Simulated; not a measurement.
## Phonon-limited resistivity of NbZnAu in the AlB2 type

How good a conductor is NbZnAu in the AlB2 type when only phonons scatter, and how much computing does the answer need?

Main program and level: unnamed code; DFT PBE, scalar-relativistic, plane waves, PAW; PAW set soft_1.

The structure was built from a prototype and need not be the compound's stable phase.

**1. The starting structure**

It takes space group P-6m2 (No. 187, hexagonal). Conventional cell: a = 3.804 Å, b = 3.804 Å, c = 3.995 Å, α = 90.00°, β = 90.00°, γ = 120.00°. Nearest to Nb lie 6 Zn at 2.97 Å and 6 Au at 2.97 Å. Zn has 3 Au at 2.20 Å and 6 Nb at 2.97 Å nearest. Nearest to Au lie 3 Zn at 2.20 Å and 6 Nb at 2.97 Å. Farther neighbours are not listed.

**2. Rough relaxation**

Large forces or a large pressure at the start call for a first relaxation with loose thresholds.

Contents of input.yaml:

```yaml
crystal:
  lattice:
    - [3.80449, 0.0, 0.0]
    - [-1.90225, 3.29479, 0.0]
    - [0.0, 0.0, 3.99472]
  atoms:
    - { symbol: Nb, position: [0.0, 0.0, 0.0] }
    - { symbol: Zn, position: [0.33333333, 0.66666667, 0.5] }
    - { symbol: Au, position: [0.66666667, 0.33333333, 0.5] }
kpoints:
  mp_grid: { grid: [6, 6, 6] }
hamiltonian:
  xc: pbe
  pseudopotentials: { kind: paw, paw: { folder: soft_1 } }
scf:
  occupations: { method: gaussian, width: 0.1 }
output:
  forces: true
  stress: true
  eigenvalues: true
relax:
  adjacent_minimum: "off"
  f_tol: 0.05
  max_steps: 80
  cell: { stress_tol: 0.5 }
```

On the command line:

```console
> dft run input.yaml --threads 4 --pin off --max-ram 12288MiB --backend cpu --events-out ev --progress --plain --runs-dir out
```

Numbers of over 12 decimals in the logs are rounded to 6 here.

Output:

```text
The last accepted step is kept in <dir> (removed where the run ends without a failure and the disk answers)
Engine: dft, x86_64-unknown-linux-gnu
Pseudopotentials: kind: paw
Pseudopotential: Nb, paw, valence charge 13, recommended cutoff 420 eV (normal), soft_1/Nb.paw
Pseudopotential: Zn, paw, valence charge 12, recommended cutoff 420 eV (normal), soft_1/Zn.paw
Pseudopotential: Au, paw, valence charge 19, recommended cutoff 420 eV (normal), soft_1/Au.paw
Functional definition: PBE
  parameter kappa = 0.804
  parameter beta = 0.066725
  exchange = pbe_x(kappa = kappa, mu = beta*pi^2/3)
  correlation = pbe_c(beta = beta)
Crystal: 3 atoms, lattice volume = 50.074 Å³
Basis set: ecut = 420 eV, 985 PW (Γ), exchange–correlation on 54×54×54 points (8 copies of the dense FFT grid, shifted against one another)
Bands: 27, of which v1, the nominal top of the filled ones, is band 22 counted from 1 (21 counted from 0)
Symmetry: 12 space group operations
Space group: P-6m2 (ITA 187), of the structure as read, at distance tolerance 3.7e-5 Å
k-points: 28 of 216 (time reversal used)
Non-local potential: Nb, projectors of the file, l = 0: 3, l = 1: 2, l = 2: 2, l = 3: 1
Non-local potential: Zn, projectors of the file, l = 0: 2, l = 1: 2, l = 2: 3, l = 3: 1
Non-local potential: Au, projectors of the file, l = 0: 3, l = 1: 2, l = 2: 2, l = 3: 1
PAW form: soft (Blöchl's): semilocal exchange-correlation on the pseudo side does not see the compensation charge
PAW one-centre angular grid: Nb, 590 points (default); XC on 64 Gauss nodes
PAW one-centre angular grid: Zn, 590 points (default); XC on 64 Gauss nodes
PAW one-centre angular grid: Au, 590 points (default); XC on 64 Gauss nodes
Initial density: superposition of atomic densities (chi_scale 0.1, normalization cell, long waves kept (reshape's long-wave potential 0.00 eV rms))
Initial wavefunctions: pseudopotential atomic-orbital guess
Functional: x = pbe(κ = 0.804, μ = 0.219515), c = pbe(β = 0.066725)
SCF iter   1: F=—  HF=-21026.005176 eV  |F-HF|=—  |Δ(HF+E_count)|=         —  Δρ=2.08e-1  dr2=3.56e1  ethr=3.10e-3  ⟨swp⟩=4.9  Hψ=3181  notcnv=0
preconditioner: auto → Kerker (q_TF=auto, 2.670 Å⁻¹)  [metal: Δε(μ)=0.052 eV  Ē_g=7.860 eV  σ=0.100 eV  W_gap=0.28  n_scr=20 (ndim 8)  ℏωp=27.8 eV  f_vac=0.000  D(μ)=4.69/eV (n_scr^D=58)]
SCF iter   2: F=—  HF=-21021.909236 eV  |F-HF|=—  |Δ(HF+E_count)|=    4.10e0  Δρ=1.02e-1  dr2=9.77e0  ethr=3.10e-3  ⟨swp⟩=2.8  Hψ=1708  notcnv=0  defer=9
SCF iter   3: F=—  HF=-21020.353528 eV  |F-HF|=—  |Δ(HF+E_count)|=    1.56e0  Δρ=3.17e-2  dr2=1.03e0  ethr=3.10e-3  ⟨swp⟩=2.8  Hψ=1482  notcnv=0  defer=11
SCF iter   4: F=—  HF=-21020.172661 eV  |F-HF|=—  |Δ(HF+E_count)|=   1.81e-1  Δρ=2.00e-2  dr2=3.20e-1  ethr=2.34e-3  ⟨swp⟩=2.1  Hψ=1484  notcnv=0  defer=13
SCF iter   5: F=—  HF=-21020.099543 eV  |F-HF|=—  |Δ(HF+E_count)|=   7.31e-2  Δρ=5.05e-3  dr2=9.58e-3  ethr=7.27e-4  ⟨swp⟩=2.1  Hψ=1454  notcnv=0  defer=13
SCF iter   6: F=—  HF=-21020.098984 eV  |F-HF|=—  |Δ(HF+E_count)|=   5.59e-4  Δρ=1.64e-3  dr2=2.57e-3  ethr=2.18e-5  ⟨swp⟩=2.0  Hψ=1122  notcnv=0  defer=13
SCF iter   7: F=—  HF=-21020.098589 eV  |F-HF|=—  |Δ(HF+E_count)|=   3.96e-4  Δρ=4.91e-4  dr2=1.05e-4  ethr=5.84e-6  ⟨swp⟩=2.0  Hψ=1014  notcnv=0  defer=13
SCF iter   8: F=—  HF=-21020.098569 eV  |F-HF|=—  |Δ(HF+E_count)|=   1.95e-5  Δρ=1.27e-4  dr2=6.71e-6  ethr=2.40e-7  ⟨swp⟩=2.0  Hψ=1108  notcnv=0  defer=13
SCF iter   9: F=—  HF=-21020.098581 eV  |F-HF|=—  |Δ(HF+E_count)|=   1.17e-5  Δρ=3.49e-5  dr2=8.14e-7  ethr=1.53e-8  ⟨swp⟩=2.0  Hψ=1084  notcnv=0  defer=13
SCF iter  10: F=-21020.098581 eV  HF=-21020.098581 eV  |F-HF|=2.12e-8  |Δ(HF+E_count)|=   1.26e-7  Δρ=1.12e-5  dr2=6.27e-8  ethr=2.27e-10  ⟨swp⟩=8.1  Hψ=3520  notcnv=0
SCF 1 converged in 10 iterations: F = -21020.098581 eV  dr2 = 6.27e-8
  greatest PAW one-centre occupation: 1.000 electrons in one spin orbital (limit 2), on the Au atom at site 2 (counted from 0), in its partial waves of l = 0
relax step   1: F+E_penalty+E_count = -21020.09858059 eV  Δ(F+E_penalty+E_count) = +0.000e0 eV  max|allowed force component| = 1.773e-16 eV/Å  Δτ_max = 0.0000 Å  P = +27.144 GPa  Ω = 50.074 Å³  (10 SCF iters, dr2 threshold 1.00e-7 eV, accepted)
Crystal: 3 atoms, lattice volume = 54.295 Å³
Basis set: ecut = 420 eV, 1081 PW (Γ), exchange–correlation on 54×54×54 points (8 copies of the dense FFT grid, shifted against one another)
Initial density: handed on by an earlier stage of this run
Initial wavefunctions: those handed on with the density
iter 1 solved again at ethr=3.24e-4 eV; its pass at ethr=3.10e-3 eV (dr2=1.43e-1 eV) is discarded
SCF iter   1: F=—  HF=-21021.084917 eV  |F-HF|=—  |Δ(HF+E_count)|=         —  Δρ=1.17e-2  dr2=1.45e-1  ethr=3.24e-4  ⟨swp⟩=1.0  Hψ=4201  notcnv=0
preconditioner: auto → Kerker (q_TF=auto, 2.634 Å⁻¹)  [metal: Δε(μ)=0.019 eV  Ē_g=7.640 eV  σ=0.100 eV  W_gap=0.11  n_scr=20 (ndim 8)  ℏωp=26.7 eV  f_vac=0.000  D(μ)=4.36/eV (n_scr^D=58)]
SCF iter   2: F=—  HF=-21021.059158 eV  |F-HF|=—  |Δ(HF+E_count)|=   2.58e-2  Δρ=5.48e-3  dr2=2.74e-2  ethr=3.24e-4  ⟨swp⟩=1.9  Hψ=955  notcnv=0
SCF iter   3: F=—  HF=-21021.053642 eV  |F-HF|=—  |Δ(HF+E_count)|=   5.52e-3  Δρ=2.50e-3  dr2=5.27e-3  ethr=6.23e-5  ⟨swp⟩=2.3  Hψ=1092  notcnv=0
SCF iter   4: F=—  HF=-21021.052726 eV  |F-HF|=—  |Δ(HF+E_count)|=   9.16e-4  Δρ=2.11e-3  dr2=1.42e-3  ethr=1.20e-5  ⟨swp⟩=2.1  Hψ=1211  notcnv=0
SCF iter   5: F=—  HF=-21021.052145 eV  |F-HF|=—  |Δ(HF+E_count)|=   5.81e-4  Δρ=4.42e-4  dr2=1.38e-4  ethr=3.23e-6  ⟨swp⟩=2.0  Hψ=1212  notcnv=0
SCF iter   6: F=—  HF=-21021.052128 eV  |F-HF|=—  |Δ(HF+E_count)|=   1.67e-5  Δρ=1.34e-4  dr2=1.24e-5  ethr=3.13e-7  ⟨swp⟩=2.1  Hψ=1136  notcnv=0
SCF iter   7: F=—  HF=-21021.052126 eV  |F-HF|=—  |Δ(HF+E_count)|=   1.87e-6  Δρ=3.76e-5  dr2=6.39e-7  ethr=2.81e-8  ⟨swp⟩=2.1  Hψ=1070  notcnv=0
SCF iter   8: F=-21021.052126 eV  HF=-21021.052126 eV  |F-HF|=7.20e-8  |Δ(HF+E_count)|=   1.90e-7  Δρ=2.04e-5  dr2=1.26e-7  ethr=6.82e-10  ⟨swp⟩=6.4  Hψ=3301  notcnv=0
SCF 2 converged in 8 iterations: F = -21021.052126 eV  dr2 = 1.26e-7
relax step   2: F+E_penalty+E_count = -21021.05212612 eV  Δ(F+E_penalty+E_count) = -9.535e-1 eV  max|allowed force component| = 4.318e-17 eV/Å  Δτ_max = 0.0000 Å  P = +6.205 GPa  Ω = 54.295 Å³  energy of the carried Pulay correction = -1.943e-3 eV  (8 SCF iters, dr2 threshold 3.00e-7 eV, accepted)
Crystal: 3 atoms, lattice volume = 54.222 Å³
Basis set: ecut = 420 eV, 1033 PW (Γ), exchange–correlation on 54×54×54 points (8 copies of the dense FFT grid, shifted against one another)
[...]
relax step   5: F+E_penalty+E_count = -21022.28278696 eV  Δ(F+E_penalty+E_count) = -3.393e-1 eV  max|allowed force component| = 5.744e-17 eV/Å  Δτ_max = 0.0000 Å  P = +0.258 GPa  Ω = 52.085 Å³  energy of the carried Pulay correction = -9.633e-4 eV  (8 SCF iters, dr2 threshold 3.00e-7 eV, accepted)
relax step   6: F+E_penalty+E_count = -21022.59686262 eV  Δ(F+E_penalty+E_count) = -3.141e-1 eV  max|allowed force component| = 9.888e-17 eV/Å  Δτ_max = 0.0000 Å  P = +0.867 GPa  Ω = 50.624 Å³  energy of the carried Pulay correction = -2.862e-4 eV  (8 SCF iters, dr2 threshold 3.00e-7 eV, accepted)
relax step   7: F+E_penalty+E_count = -21022.80751911 eV  Δ(F+E_penalty+E_count) = -2.107e-1 eV  max|allowed force component| = 9.329e-17 eV/Å  Δτ_max = 0.0000 Å  P = +2.692 GPa  Ω = 49.135 Å³  energy of the carried Pulay correction = +4.245e-4 eV  (6 SCF iters, dr2 threshold 3.00e-7 eV, accepted)
relax step   8: F+E_penalty+E_count = -21022.83420280 eV  Δ(F+E_penalty+E_count) = -2.668e-2 eV  max|allowed force component| = 6.129e-17 eV/Å  Δτ_max = 0.0000 Å  P = +3.171 GPa  Ω = 48.623 Å³  energy of the carried Pulay correction = +6.724e-4 eV  (6 SCF iters, dr2 threshold 3.00e-7 eV, accepted)
relax step   9: F+E_penalty+E_count = -21022.83212440 eV  Δ(F+E_penalty+E_count) = +2.078e-3 eV  max|allowed force component| = 7.324e-17 eV/Å  Δτ_max = 0.0000 Å  P = -3.366 GPa  Ω = 50.568 Å³  energy of the carried Pulay correction = -2.674e-4 eV  (6 SCF iters, dr2 threshold 3.00e-7 eV, rejected (line search))
relax step  10: F+E_penalty+E_count = -21022.84315374 eV  Δ(F+E_penalty+E_count) = -8.951e-3 eV  max|allowed force component| = 1.649e-16 eV/Å  Δτ_max = 0.0000 Å  P = +0.601 GPa  Ω = 49.366 Å³  energy of the carried Pulay correction = +3.090e-4 eV  (8 SCF iters, accepted)
relax step  11: F+E_penalty+E_count = -21022.84349145 eV  Δ(F+E_penalty+E_count) = -3.377e-4 eV  max|allowed force component| = 6.091e-17 eV/Å  Δτ_max = 0.0000 Å  P = -0.022 GPa  Ω = 49.562 Å³  energy of the carried Pulay correction = +2.142e-4 eV  (6 SCF iters, dr2 threshold 3.00e-7 eV, accepted)
relax step  12: F+E_penalty+E_count = -21022.87674943 eV  Δ(F+E_penalty+E_count) = -3.326e-2 eV  max|allowed force component| = 1.103e-16 eV/Å  Δτ_max = 0.0000 Å  P = +1.168 GPa  Ω = 49.562 Å³  stress off target by 1.76e0 GPa  SCF on the basis re-selected at this cell (its energy is not comparable with the rows above)  (6 SCF iters)
relax step  13: F+E_penalty+E_count = -21022.87968857 eV  Δ(F+E_penalty+E_count) = -2.939e-3 eV  max|allowed force component| = 1.985e-16 eV/Å  Δτ_max = 0.0000 Å  P = +0.213 GPa  Ω = 49.826 Å³  energy of the carried Pulay correction = -1.357e-4 eV  (6 SCF iters, dr2 threshold 3.00e-7 eV, accepted)
iter 1 solved again at ethr=3.92e-7 eV; its pass at ethr=3.10e-3 eV (dr2=1.72e-4 eV) is discarded
SCF iter   1: F=—  HF=-21022.879804 eV  |F-HF|=—  |Δ(HF+E_count)|=         —  Δρ=9.78e-5  dr2=1.44e-7  ethr=3.92e-7  ⟨swp⟩=3.0  Hψ=5002  notcnv=0
eigensolver tolerance schedule: the retry pair's looser diagonalisation over-reported the residual by 1195.97 of it (diagonalisation noise at 0.18 of the residual, at the tolerance the schedule requests for it); recorded, not acted on — ethr = c·dr2/N_el stays at c = 1.0e-1
preconditioner: auto → none  [metal: Δε(μ)=0.086 eV  Ē_g=7.974 eV  σ=0.100 eV  W_gap=0.43  n_scr=8 (ndim 8)  ℏωp=27.8 eV  f_vac=0.000  D(μ)=2.28/eV (n_scr^D=26)]
SCF iter   2: F=—  HF=-21022.879815 eV  |F-HF|=—  |Δ(HF+E_count)|=   1.02e-5  Δρ=5.01e-5  dr2=6.46e-8  ethr=3.27e-10  ⟨swp⟩=2.4  Hψ=1330  notcnv=0
SCF iter   3: F=—  HF=-21022.879818 eV  |F-HF|=—  |Δ(HF+E_count)|=   3.27e-6  Δρ=1.19e-5  dr2=3.44e-8  ethr=1.47e-10  ⟨swp⟩=2.0  Hψ=1105  notcnv=0
iter 4 did not close the SCF: its close was put off for the readings that it lacked (scf_convergence_deferred on its scf_iter line)
SCF iter   4: F=-21022.879818 eV  HF=-21022.879818 eV  |F-HF|=1.99e-9  |Δ(HF+E_count)|=   1.84e-8  Δρ=1.30e-6  dr2=1.19e-10  ethr=7.81e-11  ⟨swp⟩=2.0  Hψ=1034  notcnv=0
iter 5 did not close the SCF: its close was put off for the readings that it lacked (scf_convergence_deferred on its scf_iter line)
SCF iter   5: F=-21022.879818 eV  HF=-21022.879818 eV  |F-HF|=3.64e-11  |Δ(HF+E_count)|=   1.98e-9  Δρ=2.37e-7  dr2=1.24e-11  ethr=1.00e-12  ⟨swp⟩=1.9  Hψ=867  notcnv=0
SCF iter   6: F=-21022.879818 eV  HF=-21022.879818 eV  |F-HF|=3.64e-12  |Δ(HF+E_count)|=  4.73e-11  Δρ=4.82e-8  dr2=7.08e-13  ethr=1.00e-12  ⟨swp⟩=1.4  Hψ=1678  notcnv=0
SCF 14 converged in 6 iterations: F = -21022.879818 eV  dr2 = 7.08e-13
relax step  14: F+E_penalty+E_count = -21022.87981798 eV  Δ(F+E_penalty+E_count) = -1.294e-4 eV  max|allowed force component| = 2.051e-16 eV/Å  Δτ_max = 0.0000 Å  P = +0.212 GPa  Ω = 49.826 Å³  stress off target by 3.36e-1 GPa  SCF on the basis re-selected at this cell (its energy is not comparable with the rows above)  (6 SCF iters)
basis re-selected at this cell: Δ(F+E_penalty+E_count) = -1.294e-4 eV, ΔP = -0.001 GPa vs the last step (what re-selecting the basis moved, of the pressure what is left beyond the Pulay correction that the steps carried, after the strain that the cell walked since its last selection, with what the two solves' SCF thresholds leave and, on support functions, any second-order correction that the steps lacked; it is no m [...]
SCF converged after 6 iterations
Free energy (F): -21022.879818 eV
Harris-Foulkes:  -21022.879818 eV  (|F-HF|=3.64e-12)
Internal energy: -21022.868408 eV  (E = F + TS)
E sigma→0 (E₀):  -21022.874113 eV
Entropy (-TS):   -0.011410 eV (-3.803 meV/atom)
Fermi energy:    17.223348 eV
--- Per-component energies (eV) ---
  E_band       = -248.896673
  E_kinetic    = 1094.968467
  E_local      = -4293.190388  (includes V_loc(G=0)·N_el)
  E_nonlocal   = 1005.821644
  E_hartree    = 1692.121214
  E_xc         = -460.423400
  E_vxc        = -514.555551  (∫ρ·V_xc dr)
  E_paw        = -14706.672396  (= ΣΔE_a)
  E_vpaw       = -926.184730  (= ΣTr[D̂ρ^β])
  E_aug_tail   = 0.001472  (compensation charges beyond the density's cutoff)
  E_ewald      = -5355.495021
  E_smearing   = -0.011410  (= −TS)
  E_closure    = 0.000000  (closes the sum)
  Σ components = -21022.879818   (vs F -21022.879818, Δ=0.00e0)
--- Forces (eV/Å), atoms counted from 1 ---
  atom   1  Nb     0.00000000     0.00000000    -0.00000000
  atom   2  Zn     0.00000000    -0.00000000     0.00000000
  atom   3  Au    -0.00000000     0.00000000    -0.00000000
  max |Σ_I F_I| component: 2.82e-16 eV/Å
--- Stress (GPa, compression-positive) ---
        0.336201       0.000000       0.000000
        0.000000       0.336201       0.000000
        0.000000       0.000000      -0.035579
  P = ⅓ Tr σ = 0.2123 GPa (2.123 kbar)
--- Band table (eV; the first three rows and the last of 28) ---
  k-point 0: bands = [... 18 lower, 13.1961, 15.1411, 15.1411, 15.3500, 19.6163, 19.6163, 19.6408, 22.3271, ... 1 higher]
  k-point 1: bands = [... 18 lower, 12.6004, 15.9523, 15.9523, 16.2303, 18.5953, 18.5953, 19.8940, 23.1345, ... 1 higher]
  k-point 2: bands = [... 18 lower, 12.8021, 17.1426, 17.1520, 17.1520, 17.7775, 17.7775, 20.7725, 21.3000, ... 1 higher]
  k-point 27: bands = [... 18 lower, 13.4827, 15.7474, 15.8334, 16.2320, 17.7578, 19.7054, 19.9997, 20.7383, ... 1 higher]
--- Relaxed structure (12 steps of the walk, 11 accepted, 2 SCFs on fresh bases) ---
  F+E_penalty+E_count = -21022.87981798 eV   max|allowed force component| = 2.051e-16 eV/Å   (the final SCF, on the basis selected at the relaxed cell)
  cell:  # Å, volume = 49.8263 Å³
    - [4.470150, 3.3918346909586373e-6, 0.0]
    - [-2.235078, 3.871262, 0.0]
    - [0.0, 0.0, 2.879278]
  atoms:
    - { symbol: Nb, position: [0, 0, 0.0] }
    - { symbol: Zn, position: [0.333333, 0.666667, 0.500000] }
    - { symbol: Au, position: [0.666667, 0.333333, 0.500000] }
```

Wall time 29 s (4 threads of Intel Xeon Platinum 8488C (Sapphire Rapids), shared host); peak memory 0.54 GiB.

The steps of the relaxation:

| step | energy less that of the first step (eV) | largest force component (eV/Å) | pressure (GPa) | volume (Å³) |
| --- | --- | --- | --- | --- |
| 1 | 0.0000 | 0.0000 | 27.14 | 50.07 |
| 2 | -0.9535 | 0.0000 | 6.20 | 54.30 |
| 3 | -1.4220 | 0.0000 | 2.00 | 54.22 |
| 4 | -1.8449 | 0.0000 | 0.17 | 53.39 |
| 5 | -2.1842 | 0.0000 | 0.26 | 52.09 |
| 6 | -2.4983 | 0.0000 | 0.87 | 50.62 |
| 7 | -2.7089 | 0.0000 | 2.69 | 49.13 |
| 8 | -2.7356 | 0.0000 | 3.17 | 48.62 |
| 9 | -2.7335 | 0.0000 | -3.37 | 50.57 |
| 10 | -2.7446 | 0.0000 | 0.60 | 49.37 |
| 11 | -2.7449 | 0.0000 | -0.02 | 49.56 |
| 12* | -2.7782 | 0.0000 | 1.17 | 49.56 |
| 13 | -2.7811 | 0.0000 | 0.21 | 49.83 |
| 14* | -2.7812 | 0.0000 | 0.21 | 49.83 |

Relaxation steps marked * repeat the geometry before them on a plane-wave basis chosen anew for their cell, so energy and pressure can jump there. Relaxation step 9 was tried and not accepted.

The run keeps the 12 symmetry operations that it works with, so distortions that break them were not tested.

| cell as run | before | after | change |
| --- | --- | --- | --- |
| a (Å) | 3.804 | 4.470 | +17.5 % |
| b (Å) | 3.804 | 4.470 | +17.5 % |
| c (Å) | 3.995 | 2.879 | -27.9 % |
| volume (Å³/atom) | 16.69 | 16.61 | -0.5 % |

Final coordinates:

```cif
data_structure
_symmetry_space_group_name_H-M 'P 1'
_symmetry_Int_Tables_number 1
_cell_length_a 4.4701
_cell_length_b 4.4701
_cell_length_c 2.8793
_cell_angle_alpha 90.000
_cell_angle_beta 90.000
_cell_angle_gamma 120.000
_cell_volume 49.83
loop_
_atom_site_label
_atom_site_type_symbol
_atom_site_fract_x
_atom_site_fract_y
_atom_site_fract_z
_atom_site_occupancy
Nb1 Nb 0.00000 0.00000 0.00000 1
Zn2 Zn 0.33333 0.66667 0.50000 1
Au3 Au 0.66667 0.33333 0.50000 1
```

This step gave:

* pressure: 0.2123 GPa
* volume per atom: 16.61 Å³/atom
* metallic on mesh: yes
* gap on the k-mesh: 0 eV

The largest force is now zero by symmetry and the largest stress component 0.34 GPa.

**3. Relaxing cell and atoms**

Lattice constant and positions set the bands and the force constants, so the cell is relaxed first.

input.yaml, the sections that differ from step 2:

```yaml
crystal:
  lattice:
    - [4.4701498089, 3.3918e-06, 0.0]
    - [-2.2350778418, 3.8712615973, 0.0]
    - [0.0, 0.0, 2.8792780328]
  atoms:
    - { symbol: Nb, position: [0.0, 0.0, 0.0] }
    - { symbol: Zn, position: [0.3333333333, 0.6666666667, 0.5] }
    - { symbol: Au, position: [0.6666666667, 0.3333333333, 0.5] }
kpoints:
  mp_grid: { grid: [9, 9, 10] }
relax:
  adjacent_minimum: "off"
  f_tol: 0.005
  max_steps: 80
  cell: { stress_tol: 0.05 }
# hamiltonian, scf, output: as in step 2
```

Output:

```text
[the first part of the log is left out]
  E_vxc        = -514.435595  (∫ρ·V_xc dr)
  E_paw        = -14706.845888  (= ΣΔE_a)
  E_vpaw       = -926.453988  (= ΣTr[D̂ρ^β])
  E_aug_tail   = 0.001473  (compensation charges beyond the density's cutoff)
  E_ewald      = -5353.517339
  E_smearing   = -0.010765  (= −TS)
  E_closure    = 0.000000  (closes the sum)
  Σ components = -21022.843097   (vs F -21022.843097, Δ=0.00e0)
[...]
--- Stress (GPa, compression-positive) ---
       -0.001043       0.000000      -0.000000
        0.000000      -0.001043      -0.000000
       -0.000000      -0.000000      -0.000260
  P = ⅓ Tr σ = -0.0008 GPa (-0.008 kbar)
--- Band table (eV; the first three rows and the last of 72) ---
[...]
--- Relaxed structure (4 steps of the walk, 3 accepted, 1 SCFs on fresh bases) ---
[...]
cell:  # Å, volume = 49.8983 Å³
    - [4.482822, 3.401394705578443e-6, 1.1352924772951477e-19]
    - [-2.241414, 3.882236, 0]
    - [0, 0, 2.867164]
  atoms:
    - { symbol: Nb, position: [0, 0, 0] }
    - { symbol: Zn, position: [0.333333, 0.666667, 0.5] }
    - { symbol: Au, position: [0.666667, 0.333333, 0.5] }
```

It took 20 s on 4 threads; peak memory 0.61 GiB.

The steps of the relaxation:

| step | energy less that of the first step (eV) | largest force component (eV/Å) | pressure (GPa) | volume (Å³) |
| --- | --- | --- | --- | --- |
| 1 | 0.0000 | 0.0000 | 0.30 | 49.83 |
| 2 | -0.0007 | 0.0000 | -0.13 | 49.94 |
| 3 | -0.0008 | 0.0000 | 0.15 | 49.85 |
| 4 | -0.0008 | 0.0000 | 0.00 | 49.90 |
| 5 | -0.0008 | 0.0000 | 0.00 | 49.90 |

The log counts 1 steps on a newly chosen plane-wave basis, not all of them marked here; energy and pressure can jump at such steps. Relaxation step 3 was tried and not accepted.

| conventional cell, symmetrised | before | after | change |
| --- | --- | --- | --- |
| a (Å) | 4.470 | 4.483 | +0.3 % |
| b (Å) | 4.470 | 4.483 | +0.3 % |
| c (Å) | 2.879 | 2.867 | -0.4 % |
| volume (Å³/atom) | 16.61 | 16.63 | +0.1 % |

Final coordinates:

```xyz
3
Lattice="4.4828 0.0000 0.0000 -2.2414 3.8822 0.0000 0.0000 0.0000 2.8672" Properties=species:S:1:pos:R:3 pbc="T T T"
Nb    0.0000    0.0000    0.0000
Zn    0.0000    2.5882    1.4336
Au    2.2414    1.2941    1.4336
```

Numbers from this step:

```
pressure        : -7.82e-4 GPa
volume per atom : 16.63 Å³/atom
```

The largest force is now zero by symmetry and the largest stress component 0.0010 GPa.

[end of part 1 of 4]

[Logs are printed without paths, hosts, clocks, repeated set-up lines and the standing remarks that a program may print on its own settings, such as how far it seeks lower states.]

[Hosts, paths, dates, database ids (printed as entryN), source tags and the programs' standing remarks are cut or masked in the printed files.]
